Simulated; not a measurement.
# N on Co(0001): change of the work function

Aim: the work function of Co(0001) at several coverages of N (fcc site), and the dipole that each adsorbate carries.

Main program and level: unnamed code; plane-wave DFT, PBE, built-in PAW (set soft_1); PAW set soft_1.

## Step 1: The starting structure

The cell holds 4 atoms: 4 Co. Cell: a = 2.510 Å, b = 2.510 Å, c = 24.107 Å, α = 90.0°, β = 90.0°, γ = 60.0°. Vacuum lies along c.

Coordinates:

```cif
data_structure
_symmetry_space_group_name_H-M 'P 1'
_symmetry_Int_Tables_number 1
_cell_length_a 2.5100
_cell_length_b 2.5100
_cell_length_c 24.1068
_cell_angle_alpha 90.000
_cell_angle_beta 90.000
_cell_angle_gamma 60.000
_cell_volume 131.53
loop_
_atom_site_label
_atom_site_type_symbol
_atom_site_fract_x
_atom_site_fract_y
_atom_site_fract_z
_atom_site_occupancy
Co1 Co 0.66667 0.66667 0.37334 1
Co2 Co 0.00000 0.00000 0.45778 1
Co3 Co 0.66667 0.66667 0.54222 1
Co4 Co 0.00000 0.00000 0.62666 1
```

## Step 2: The clean slab

The bare slab comes first, as the zero from which every change is counted. The two lowest layers are held at bulk places and the upper ones relax. The dipole correction removes the false field that a one-sided slab makes across the periodic vacuum, so each face gets a flat vacuum level of its own.

The input, input.yaml:

```yaml
crystal:
  lattice:
    - [2.51, 0.0, 0.0]
    - [1.255, 2.1737237635, 0.0]
    - [0.0, 0.0, 24.10683]
  atoms:
    - { symbol: Co, position: [0.6666666667, 0.6666666667, 0.3733381784], spin: 1.7 }
    - { symbol: Co, position: [0.0, 0.0, 0.4577793928], spin: 1.7 }
    - { symbol: Co, position: [0.6666666667, 0.6666666667, 0.5422206072], spin: 1.7 }
    - { symbol: Co, position: [0.0, 0.0, 0.6266618216], spin: 1.7 }
magnetization:
  spin_polarized: true
kpoints:
  mp_grid: { grid: [12, 12, 1] }
hamiltonian:
  xc: pbe
  pseudopotentials: { kind: paw, paw: { folder: soft_1 } }
scf:
  occupations: { method: fermi_dirac, width: 0.1 }
  convergence: { dr2_threshold: 1.0e-08 }
efield:
  axis: 3
  dipole_correction: true
  ramp_position: 0.97
  ramp_width: 0.06
relax:
  f_tol: 0.02
  max_steps: 60
  constraints: [{ sites: [0, 1] }]
output:
  write_potential: true
  write_density: true
  volumetric_format: npy
```

Run with:

```sh
> dft run input.yaml --threads 4 --pin off --max-ram 16384MiB --backend cpu --events-out ev --progress --plain --runs-dir out
```

Numbers of over 12 decimals in the logs are rounded to 6 here.

Log:

```text
Engine: dft, aarch64-unknown-linux-gnu
Pseudopotentials: kind: paw
Pseudopotential: Co, paw, valence charge 17, recommended cutoff 420 eV (normal), soft_1/Co.paw
Functional definition: PBE
  parameter kappa = 0.804
  parameter beta = 0.066725
  exchange = pbe_x(kappa = kappa, mu = beta*pi^2/3)
  correlation = pbe_c(beta = beta)
Crystal: 4 atoms, lattice volume = 131.528 Å³
Basis set: ecut = 420 eV, 2559 PW (Γ), exchange–correlation on 36×36×324 points (8 copies of the dense FFT grid, shifted against one another)
Bands: 45, of which v1, the nominal top of the filled ones, is band 34 counted from 1 (33 counted from 0)
Symmetry: 6 space group operations
k-points: 19 of 144 (time reversal used)
Non-local potential: Co, projectors of the file, l = 0: 3, l = 1: 2, l = 2: 3, l = 3: 1
PAW form: soft (Blöchl's): semilocal exchange-correlation on the pseudo side does not see the compensation charge
PAW one-centre angular grid: Co, 590 points (default); XC on 64 Gauss nodes
Initial density: superposition of atomic densities (neutral atoms: chi_scale 0, normalization atom)
Starting moments: Σ|m| = 6.8 μB on 4 of 4 sites
Initial wavefunctions: pseudopotential atomic-orbital guess
Functional: x = pbe(κ = 0.804, μ = 0.219515), c = pbe(β = 0.066725)
SCF iter   1: F=—  HF=-20501.308748 eV  |F-HF|=—  |Δ(HF+E_count)|=         —  Δρ=4.03e-2 (↑1.29e-2 ↓4.03e-2)  dr2=4.93e0  dr2_m=6.35e-1  M=6.866 μB ∫|m|=7.070 μB  β_m=1.00  ethr=3.10e-3  p=0.000 e·Å  D=4.49e-13 V/Å  ΔV_dip=-0.00 eV  dr2_dipole=3.94e-8  V_vac-E_F(+/−)=7.47/7.47 eV  ⟨swp⟩=10.5  Hψ=8803  notcnv=0  defer=11
Mixer restart at iter 1: flushing history
efield: sawtooth ramp at fractional position 0.9700 (set: `efield.ramp_position`, or a place that a band, a saddle search or an elastic batch's reference lends), width 0.0600; the density the first Hamiltonian is built on has a dipole p = 0.000 e·Å; the dipole correction subtracts the counter field D = 4.49e-13 V/Å, which shifts the + side's vacuum level by -0.00 eV against the − side's; the planar-averaged density in the ramp window peaks in size at 2.3e-6 e/Å³
preconditioner: auto → LDOS  [metal: Δε(μ)=0.018 eV  Ē_g=6.900 eV  σ=0.100 eV  W_gap=0.04  n_scr=18 (ndim 8)  ℏωp=19.4 eV  f_vac=0.597  D(μ)=4.77/eV (n_scr^D=18)]
spin=Collinear: LDOS preconditioning applied to the charge; magnetization (m = ρ↑ − ρ↓) channel mixes plain (no charge-response kernel on spin).
SCF iter   2: F=—  HF=-20500.673509 eV  |F-HF|=—  |Δ(HF+E_count)|=   6.35e-1  Δρ=1.78e-2 (↑1.78e-2 ↓7.18e-3)  dr2=8.51e-1  dr2_m=6.60e-2  M=6.897 μB ∫|m|=7.359 μB  β_m=0.34  ethr=3.10e-3  p=-0.000 e·Å  D=-2.81e-5 V/Å  ΔV_dip=0.00 eV  dr2_dipole=1.10e-7  V_vac-E_F(+/−)=6.69/6.69 eV  ⟨swp⟩=2.9  Hψ=3093  notcnv=0  defer=52
density mixer auto → msr1: a metal under ldos (density of states about μ 3.20 of a free-electron gas's, 18 screened modes)
SCF iter   3: F=—  HF=-20501.864020 eV  |F-HF|=—  |Δ(HF+E_count)|=    1.19e0  Δρ=1.03e-2 (↑1.03e-2 ↓4.06e-3)  dr2=2.39e-1  dr2_m=2.67e-2  M=6.921 μB ∫|m|=7.425 μB  β_m=0.59  ethr=1.25e-3  p=-0.000 e·Å  D=-5.76e-6 V/Å  ΔV_dip=0.00 eV  dr2_dipole=5.90e-8  V_vac-E_F(+/−)=6.16/6.16 eV  ⟨swp⟩=2.9  Hψ=2841  notcnv=0  defer=51
SCF iter   4: F=—  HF=-20503.089464 eV  |F-HF|=—  |Δ(HF+E_count)|=         —  Δρ=6.82e-3 (↑6.82e-3 ↓4.02e-3)  dr2=1.06e-1  dr2_m=4.90e-3  M=6.940 μB ∫|m|=7.560 μB  β_m=0.59  ethr=3.51e-4  p=0.000 e·Å  D=3.93e-6 V/Å  ΔV_dip=-0.00 eV  dr2_dipole=2.16e-8  V_vac-E_F(+/−)=5.34/5.34 eV  ⟨swp⟩=3.6  Hψ=3276  notcnv=0  defer=53
SCF iter   5: F=—  HF=-20503.181654 eV  |F-HF|=—  |Δ(HF+E_count)|=   9.22e-2  Δρ=1.79e-3 (↑1.09e-3 ↓1.79e-3)  dr2=1.42e-2  dr2_m=6.32e-4  M=6.873 μB ∫|m|=7.521 μB  β_m=0.73  ethr=1.56e-4  p=0.000 e·Å  D=2.65e-6 V/Å  ΔV_dip=-0.00 eV  dr2_dipole=3.04e-9  V_vac-E_F(+/−)=5.11/5.11 eV  ⟨swp⟩=2.2  Hψ=3044  notcnv=0  defer=53
SCF iter   6: F=—  HF=-20503.184581 eV  |F-HF|=—  |Δ(HF+E_count)|=   2.93e-3  Δρ=1.14e-3 (↑1.14e-3 ↓5.44e-4)  dr2=2.97e-3  dr2_m=2.18e-4  M=6.860 μB ∫|m|=7.523 μB  β_m=0.71  ethr=2.08e-5  p=0.000 e·Å  D=7.66e-6 V/Å  ΔV_dip=-0.00 eV  dr2_dipole=3.03e-8  V_vac-E_F(+/−)=5.03/5.03 eV  ⟨swp⟩=2.2  Hψ=2672  notcnv=0  defer=54
SCF iter   7: F=—  HF=-20503.184347 eV  |F-HF|=—  |Δ(HF+E_count)|=   2.34e-4  Δρ=6.68e-4 (↑4.82e-4 ↓6.68e-4)  dr2=1.43e-3  dr2_m=4.01e-5  M=6.854 μB ∫|m|=7.521 μB  β_m=0.59  ethr=4.36e-6  p=-0.000 e·Å  D=-5.21e-6 V/Å  ΔV_dip=0.00 eV  dr2_dipole=3.20e-8  V_vac-E_F(+/−)=5.00/5.00 eV  ⟨swp⟩=2.5  Hψ=3260  notcnv=0  defer=53
SCF iter   8: F=—  HF=-20503.183999 eV  |F-HF|=—  |Δ(HF+E_count)|=   3.48e-4  Δρ=2.59e-4 (↑9.16e-5 ↓2.59e-4)  dr2=6.61e-5  dr2_m=2.02e-5  M=6.855 μB ∫|m|=7.525 μB  β_m=0.69  ethr=2.10e-6  p=0.000 e·Å  D=1.47e-6 V/Å  ΔV_dip=-0.00 eV  dr2_dipole=3.59e-10  V_vac-E_F(+/−)=4.99/4.99 eV  ⟨swp⟩=2.2  Hψ=2543  notcnv=0  defer=52
SCF iter   9: F=—  HF=-20503.184036 eV  |F-HF|=—  |Δ(HF+E_count)|=   3.74e-5  Δρ=8.33e-5 (↑4.56e-5 ↓8.33e-5)  dr2=2.29e-5  dr2_m=2.78e-6  M=6.854 μB ∫|m|=7.527 μB  β_m=0.63  ethr=9.72e-8  p=-0.000 e·Å  D=-1.67e-6 V/Å  ΔV_dip=0.00 eV  dr2_dipole=4.03e-11  V_vac-E_F(+/−)=4.98/4.98 eV  ⟨swp⟩=3.1  Hψ=3418  notcnv=0  defer=52
SCF iter  10: F=—  HF=-20503.184036 eV  |F-HF|=—  |Δ(HF+E_count)|=   2.82e-7  Δρ=1.96e-5 (↑1.58e-5 ↓1.96e-5)  dr2=5.51e-7  dr2_m=2.47e-7  M=6.854 μB ∫|m|=7.528 μB  β_m=0.75  ethr=3.37e-8  p=0.000 e·Å  D=1.53e-6 V/Å  ΔV_dip=-0.00 eV  dr2_dipole=1.95e-11  V_vac-E_F(+/−)=4.98/4.98 eV  ⟨swp⟩=2.0  Hψ=2363  notcnv=0  defer=52
SCF iter  11: F=—  HF=-20503.184037 eV  |F-HF|=—  |Δ(HF+E_count)|=   1.37e-6  Δρ=1.65e-5 (↑1.04e-5 ↓1.65e-5)  dr2=4.94e-7  dr2_m=4.82e-8  M=6.854 μB ∫|m|=7.528 μB  β_m=0.88  ethr=8.10e-10  p=-0.000 e·Å  D=-1.68e-6 V/Å  ΔV_dip=0.00 eV  dr2_dipole=3.65e-12  V_vac-E_F(+/−)=4.97/4.97 eV  ⟨swp⟩=3.0  Hψ=3488  notcnv=0  defer=52
SCF iter  12: F=—  HF=-20503.184038 eV  |F-HF|=—  |Δ(HF+E_count)|=   4.08e-7  Δρ=8.34e-6 (↑7.41e-6 ↓8.34e-6)  dr2=1.87e-7  dr2_m=1.05e-8  M=6.854 μB ∫|m|=7.528 μB  β_m=0.68  ethr=7.27e-10  p=0.000 e·Å  D=5.40e-6 V/Å  ΔV_dip=-0.00 eV  dr2_dipole=1.10e-8  V_vac-E_F(+/−)=4.97/4.97 eV  ⟨swp⟩=2.3  Hψ=2915  notcnv=0  defer=52
SCF iter  13: F=—  HF=-20503.184038 eV  |F-HF|=—  |Δ(HF+E_count)|=   1.54e-8  Δρ=2.59e-6 (↑2.36e-6 ↓2.59e-6)  dr2=1.09e-8  dr2_m=4.87e-9  M=6.854 μB ∫|m|=7.529 μB  β_m=0.80  ethr=2.75e-10  p=-0.000 e·Å  D=-1.38e-6 V/Å  ΔV_dip=0.00 eV  dr2_dipole=2.03e-9  V_vac-E_F(+/−)=4.97/4.97 eV  ⟨swp⟩=2.5  Hψ=2836  notcnv=0  defer=52
[...]
preconditioner: auto → LDOS  [metal: Δε(μ)=0.007 eV  Ē_g=6.723 eV  σ=0.100 eV  W_gap=0.02  n_scr=12 (ndim 8)  ℏωp=19.4 eV  f_vac=0.612  D(μ)=3.75/eV (n_scr^D=16)]
spin=Collinear: LDOS preconditioning applied to the charge; magnetization (m = ρ↑ − ρ↓) channel mixes plain (no charge-response kernel on spin).
SCF iter   2: F=—  HF=-20503.207839 eV  |F-HF|=—  |Δ(HF+E_count)|=   9.93e-5  Δρ=1.34e-4 (↑1.34e-4 ↓1.11e-4)  dr2=3.09e-4  dr2_m=1.60e-6  M=6.831 μB ∫|m|=7.491 μB  β_m=0.32  ethr=1.62e-6  p=0.002 e·Å  D=2.56e-3 V/Å  ΔV_dip=-0.06 eV  dr2_dipole=1.17e-4  V_vac-E_F(+/−)=4.93/4.99 eV  ⟨swp⟩=2.0  Hψ=2575  notcnv=0  defer=66
density mixer auto → msr1: a metal under ldos (density of states about μ 2.82 of a free-electron gas's, 18 screened modes)
SCF iter   3: F=—  HF=-20503.207838 eV  |F-HF|=—  |Δ(HF+E_count)|=   9.28e-7  Δρ=1.06e-4 (↑1.06e-4 ↓9.12e-5)  dr2=7.90e-5  dr2_m=5.37e-6  M=6.831 μB ∫|m|=7.491 μB  β_m=0.40  ethr=4.54e-7  p=0.002 e·Å  D=2.44e-3 V/Å  ΔV_dip=-0.06 eV  dr2_dipole=2.42e-5  V_vac-E_F(+/−)=4.93/4.99 eV  ⟨swp⟩=1.7  Hψ=1810  notcnv=0  defer=66
SCF iter   4: F=—  HF=-20503.207851 eV  |F-HF|=—  |Δ(HF+E_count)|=   1.30e-5  Δρ=5.86e-5 (↑5.80e-5 ↓5.86e-5)  dr2=2.43e-5  dr2_m=3.15e-6  M=6.832 μB ∫|m|=7.491 μB  β_m=0.46  ethr=1.16e-7  p=0.002 e·Å  D=2.49e-3 V/Å  ΔV_dip=-0.06 eV  dr2_dipole=6.47e-6  V_vac-E_F(+/−)=4.93/4.99 eV  ⟨swp⟩=1.9  Hψ=2235  notcnv=0  defer=66
SCF iter   5: F=—  HF=-20503.207860 eV  |F-HF|=—  |Δ(HF+E_count)|=   9.49e-6  Δρ=4.34e-5 (↑4.34e-5 ↓3.89e-5)  dr2=3.44e-7  dr2_m=1.93e-6  M=6.832 μB ∫|m|=7.492 μB  β_m=0.68  ethr=3.58e-8  p=0.002 e·Å  D=2.55e-3 V/Å  ΔV_dip=-0.06 eV  dr2_dipole=2.21e-8  V_vac-E_F(+/−)=4.93/4.99 eV  ⟨swp⟩=2.1  Hψ=2326  notcnv=0  defer=66
SCF iter   6: F=—  HF=-20503.207864 eV  |F-HF|=—  |Δ(HF+E_count)|=   3.32e-6  Δρ=2.31e-5 (↑2.31e-5 ↓1.07e-5)  dr2=9.61e-7  dr2_m=2.06e-7  M=6.833 μB ∫|m|=7.493 μB  β_m=0.66  ethr=5.06e-10  p=0.002 e·Å  D=2.58e-3 V/Å  ΔV_dip=-0.06 eV  dr2_dipole=5.98e-8  V_vac-E_F(+/−)=4.92/4.99 eV  ⟨swp⟩=3.0  Hψ=3651  notcnv=0  defer=66
SCF iter   7: F=—  HF=-20503.207863 eV  |F-HF|=—  |Δ(HF+E_count)|=   2.55e-8  Δρ=8.63e-6 (↑6.84e-6 ↓8.63e-6)  dr2=3.23e-7  dr2_m=2.79e-8  M=6.833 μB ∫|m|=7.493 μB  β_m=0.63  ethr=5.06e-10  p=0.002 e·Å  D=2.57e-3 V/Å  ΔV_dip=-0.06 eV  dr2_dipole=8.44e-8  V_vac-E_F(+/−)=4.92/4.99 eV  ⟨swp⟩=2.0  Hψ=3000  notcnv=0  defer=66
SCF iter   8: F=—  HF=-20503.207864 eV  |F-HF|=—  |Δ(HF+E_count)|=   5.83e-8  Δρ=3.65e-6 (↑3.65e-6 ↓3.19e-6)  dr2=2.67e-8  dr2_m=8.75e-9  M=6.833 μB ∫|m|=7.493 μB  β_m=0.62  ethr=4.75e-10  p=0.002 e·Å  D=2.57e-3 V/Å  ΔV_dip=-0.06 eV  dr2_dipole=3.29e-9  V_vac-E_F(+/−)=4.92/4.99 eV  ⟨swp⟩=2.1  Hψ=2470  notcnv=0  defer=66
SCF iter   9: F=—  HF=-20503.207864 eV  |F-HF|=—  |Δ(HF+E_count)|=   1.60e-8  Δρ=1.79e-6 (↑1.67e-6 ↓1.79e-6)  dr2=3.58e-9  dr2_m=2.86e-9  M=6.833 μB ∫|m|=7.493 μB  β_m=0.72  ethr=3.93e-11  p=0.002 e·Å  D=2.57e-3 V/Å  ΔV_dip=-0.06 eV  dr2_dipole=2.95e-10  V_vac-E_F(+/−)=4.92/4.99 eV  ⟨swp⟩=3.1  Hψ=3374  notcnv=0  defer=66
SCF iter  10: F=—  HF=-20503.207864 eV  |F-HF|=—  |Δ(HF+E_count)|=   1.52e-8  Δρ=2.02e-6 (↑1.03e-6 ↓2.02e-6)  dr2=1.23e-8  dr2_m=8.29e-10  M=6.833 μB ∫|m|=7.493 μB  β_m=0.63  ethr=5.27e-12  p=0.002 e·Å  D=2.57e-3 V/Å  ΔV_dip=-0.06 eV  dr2_dipole=1.90e-9  V_vac-E_F(+/−)=4.92/4.99 eV  ⟨swp⟩=2.3  Hψ=3025  notcnv=0  defer=66
SCF iter  11: F=-20503.207864 eV  HF=-20503.207864 eV  |F-HF|=4.66e-9  |Δ(HF+E_count)|=   2.89e-9  Δρ=1.36e-6 (↑5.87e-7 ↓1.36e-6)  dr2=5.07e-9  dr2_m=3.48e-10  M=6.833 μB ∫|m|=7.493 μB  ethr=5.27e-12  p=0.002 e·Å  D=2.57e-3 V/Å  ΔV_dip=-0.06 eV  dr2_dipole=6.71e-10  V_vac-E_F(+/−)=4.92/4.99 eV  ⟨swp⟩=6.8  Hψ=10985  notcnv=0
SCF 4 converged in 11 iterations: F = -20503.207864 eV  dr2 = 5.07e-9
relax step   4: F+E_penalty+E_count = -20503.20786359 eV  Δ(F+E_penalty+E_count) = -2.570e-4 eV  max|allowed force component| = 6.540e-3 eV/Å  Δτ_max = 0.0084 Å  (11 SCF iters, accepted)
NSCF: frozen V_eff on 19 k-points
the band table was solved once a step of the walk had ended and its energy, with any forces and stress, was formed, with the checks that follow a solve (9198 applications of the Hamiltonian). They found nothing against the state; the energy, forces and stress were not computed again (output.eigenvalues in the input reference)
WARN: The output density's exchange-correlation potential varies sharply where the density is thin. Do not read a vacuum level from v_tot or v_xc, or from such a field of the output density. On a cell that repeats whose density bears no net charge and no dipole along the vacuum's axis use v_es (v_loc + v_h of the components); under efield.dipole_correction with no amplitude use v_es + v_field, which holds any externa [...]
SCF converged after 11 iterations
Magnetization: 6.8331 μB (37.4165 up, 30.5835 down)
Absolute magnetization: 7.4999 μB (∫|ρ↑−ρ↓|, with the PAW one-centre terms)
Spin contamination: 0.1414 ħ² per cell (⟨S²⟩ above its minimum at these occupations)
Per-site moments (μB) at R_I (Å): [(1.818100, 1.030734), (1.756460, 1.030734), (1.740687, 1.000610), (1.791097, 1.000610)]
Free energy (F): -20503.207864 eV
Harris-Foulkes:  -20503.207864 eV  (|F-HF|=4.66e-9)
Internal energy: -20503.077990 eV  (E = F + TS)
E sigma→0 (E₀):  -20503.142927 eV
Entropy (-TS):   -0.129873 eV (-32.468 meV/atom)
Fermi energy:    2.956981 eV
Dipole field:    D = 0.002616 V/Å  (p = 0.001901 e·Å, saw-weighted, corrected)
Work function:   Φ+ = 4.9240 eV   Φ− = 4.9870 eV
Levels:          The Fermi level and band energies are counted from a zero that moves with the ramp; work functions are not
--- Per-component energies (eV) ---
  E_band       = -2041.579771
  E_kinetic    = 1162.427023
  E_local      = -150620.627817  (includes V_loc(G=0)·N_el)
  E_nonlocal   = 1739.920047
  E_hartree    = 74183.147293
  E_xc         = -365.452886
  E_vxc        = -470.054450  (∫ρ·V_xc dr)
  E_paw        = -6287.849009  (= ΣΔE_a)
  E_vpaw       = -2219.548606  (= ΣTr[D̂ρ^β])
  E_aug_tail   = -0.000079  (compensation charges beyond the density's cutoff)
  E_efield     = 0.000002  (sawtooth field / dipole correction)
  E_vefield    = 0.003161  (∫n·V_field dr)
  E_ewald      = 59685.357435
  E_smearing   = -0.129873  (= −TS)
  E_closure    = 0.000000  (closes the sum)
  Σ components = -20503.207864   (vs F -20503.207864, Δ=0.00e0)
--- Forces (eV/Å), atoms counted from 1 ---
  atom   1  Co     0.00000000     0.00000000     0.50182371
  atom   2  Co    -0.00000000     0.00000000    -0.49934403
  atom   3  Co     0.00000000    -0.00000000     0.00404317
  atom   4  Co    -0.00000000    -0.00000000    -0.00654042
  max |Σ_I F_I| component: 1.76e-5 eV/Å
--- Band table (eV; the first three rows and the last of 38) ---
  k-point 0 ↑: bands = [... 30 lower, 0.6055, 1.1344, 1.1344, 1.5284, 1.5284, 1.8876, 1.8876, 2.0281, ... 7 higher]
  k-point 1 ↑: bands = [... 30 lower, 0.6961, 1.0423, 1.1044, 1.3879, 1.5066, 1.5381, 1.7933, 1.8872, ... 7 higher]
  k-point 2 ↑: bands = [... 30 lower, 0.8066, 0.9438, 1.0360, 1.1469, 1.4410, 1.4754, 1.8835, 2.0856, ... 7 higher]
  k-point 18 ↓: bands = [... 30 lower, 3.1155, 3.7221, 3.7516, 3.8056, 3.9147, 3.9581, 8.5183, 8.9049, ... 7 higher]
--- Relaxed structure (4 steps of the walk, 4 accepted, 0 SCFs on fresh bases) ---
  F+E_penalty+E_count = -20503.20786359 eV   max|allowed force component| = 6.540e-3 eV/Å
  atoms:
    - { symbol: Co, position: [0.666667, 0.666667, 0.373338] }
    - { symbol: Co, position: [0.0, 0.0, 0.4577793928] }
    - { symbol: Co, position: [0.666667, 0.666667, 0.542622] }
    - { symbol: Co, position: [-4.1191912703873556e-18, 0, 0.623316] }
```

Run time: 37 s. Hardware: 4 threads of Arm Neoverse V1, shared host; peak memory 0.53 GiB; 2.3 min of CPU time.

Relaxation path:

```
step  energy less that of the first step (eV)  largest force component (eV/Å)
   1                                   0.0000                          0.4884
   2                                  -0.0156                          0.3159
   3                                  -0.0236                          0.0610
   4                                  -0.0238                          0.0065
```

The run keeps the 6 symmetry operations that it works with, so distortions that break them were not tested.

The atoms that moved most (Å):

```csv
atom,dx,dy,dz,length
Co4,0.000,0.000,-0.081,0.081
Co3,0.000,0.000,0.010,0.010
```

Final coordinates:

```xyz
4
Lattice="2.5100 0.0000 0.0000 1.2550 2.1737 0.0000 0.0000 0.0000 24.1068" Properties=species:S:1:pos:R:3
Co    2.5100    1.4491    9.0000
Co    0.0000    0.0000   11.0356
Co    2.5100    1.4491   13.0809
Co    0.0000    0.0000   15.0262
```

This step gave:

```yaml
energy_at_zero_smearing: -20503.1429 eV
total_moment: 6.833 μB
site_moments: 1.818, 1.756, 1.741, 1.791 μB
work_function_upper_face: 4.924 eV
work_function_lower_face: 4.987 eV
dipole_along_the_normal: 0.001901 e·Å
step_between_the_vacuum_levels: -0.06303 eV
```

Running mean over 2.03561 Å of the planar mean; the ramp of the sawtooth is left out. Table of electron's electrostatic potential energy less the Fermi level by z:

```
z (Å)  electron's electrostatic potential energy less the Fermi level (eV)
  3.0                                                                 4.99
  3.5                                                                 4.99
  4.0                                                                 4.99
  4.5                                                                 4.99
  5.0                                                                 4.98
  5.5                                                                 4.97
  6.0                                                                 4.92
  6.5                                                                 4.76
  7.0                                                                 4.21
  7.5                                                                 1.86
  8.0                                                                -3.22
  8.5                                                                -8.08
  9.0                                                                -9.85
  9.5                                                                -10.0
 10.0                                                                -10.1
 10.5                                                                -10.1
 11.0                                                                -10.1
 11.5                                                                -10.1
 12.0                                                                -10.0
 12.5                                                                -10.1
 13.0                                                                -10.2
 13.5                                                                -10.6
 14.0                                                                -11.0
 14.5                                                                -10.7
 15.0                                                               -10.00
 15.5                                                                -8.28
 16.0                                                                -3.53
 16.5                                                                 1.63
 17.0                                                                 4.09
 17.5                                                                 4.69
 18.0                                                                 4.86
 18.5                                                                 4.91
 19.0                                                                 4.92
 19.5                                                                 4.92
 20.0                                                                 4.92
 20.5                                                                 4.92
 21.0                                                                 4.92
```

Site moment by atom:

```
atom  site moment (μB)
 Co1              1.82
 Co2              1.76
 Co3              1.74
 Co4              1.79
```

The relaxation took 4 steps and lowered the energy by 0.024 eV; the largest force on the free atoms ends at 0.0065 eV/Å.

The work function of the upper face is 4.92 eV.

[end of part 1 of 4]

[Logs are printed without paths, hosts, clocks, repeated set-up lines and the standing remarks that a program may print on its own settings, such as how far it seeks lower states.]

[Hosts, paths, dates, database ids (printed as entryN), source tags and the programs' standing remarks are cut or masked in the printed files.]

[Maps of the electrostatic potential energy from the program leave out the sawtooth potential of an applied field or a dipole correction, so their vacuum need not be flat; planar profiles and work functions include it.]
